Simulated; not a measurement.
Entries from a set of simulations; values are calculated unless marked as measured.

## The 1T-PtSe2 bilayer (AA) under a gate

The cell holds 6 atoms: 4 Se and 2 Pt. Its edges and angles: a = 3.735 Å, b = 3.735 Å, c = 45.178 Å, α = 90.0°, β = 90.0°, γ = 120.0°. Regions: layer 1: 1T-PtSe2, 3 atoms (2 Se and 1 Pt); layer 2: 1T-PtSe2, 3 atoms (2 Se and 1 Pt). Vacuum lies along c.

```xyz
6
Lattice="3.7353 0.0000 0.0000 -1.8676 3.2349 0.0000 0.0000 0.0000 45.1784" Properties=species:S:1:pos:R:3
Se    1.8676    1.0783   18.8000
Pt    0.0000    0.0000   20.1209
Se    0.0000    2.1566   21.4092
Se    1.8676    1.0783   23.7692
Pt    0.0000    0.0000   25.0575
Se    0.0000    2.1566   26.3784
```

| Quantity | Value |
| --- | --- |
| method | plane-wave DFT, PBE-D3(BJ), built-in PAW (set soft_1); PAW set soft_1 (and 1 further level or step) |
| program | unnamed code |
| settings of one run | cutoff 420 eV, 42×42×1 k-mesh, Fermi-Dirac occupations, smearing width 0.02585 eV, 2 layers, stack 1T-PtSe2 bilayer (AA), gates one, above, added electrons 0, PAW set soft 1, distance from the layer to a gate 5 Å |
| cost | 12 runs, 62 min in all on 4 threads of AMD EPYC 7R13 (Zen 3), shared host (the runs of this entry) |
| notes | The program’s warnings: xc potential rough in thin density. Spin-orbit coupling is left out, which matters for the bands of elements this heavy. |
| gap with uncharged gates | 0.212 eV |
| gate voltage at 10×10¹³ holes per cm² | -7.52 V |
| gate voltage at 10×10¹³ electrons per cm² | +6.97 V |
| total capacitance near 8×10¹³ holes per cm² | 2.13 µF/cm² |

Putting 10×10¹³ holes per cm² on the layer takes -7.52 V on the gate; how far the Fermi level moves against the bands is taken for single layers without spin and with an even electron count alone. Plates 5 Å apart would give 1.77 µF/cm² in vacuum; the computed total runs from 2.0 to 2.41 µF/cm². A value over that of the plates means that the screening charge has its centre outside the outer atoms; a low density of states works the other way.

[Logs are printed without paths, hosts, clocks, repeated set-up lines and the standing remarks that a program may print on its own settings, such as how far it seeks lower states.]

[Hosts, paths, dates, database ids (printed as entryN), source tags and the programs' standing remarks are cut or masked in the printed files.]

[Maps of the electrostatic potential energy from the program leave out the sawtooth potential of an applied field or a dipole correction, so their vacuum need not be flat; planar profiles and work functions include it.]
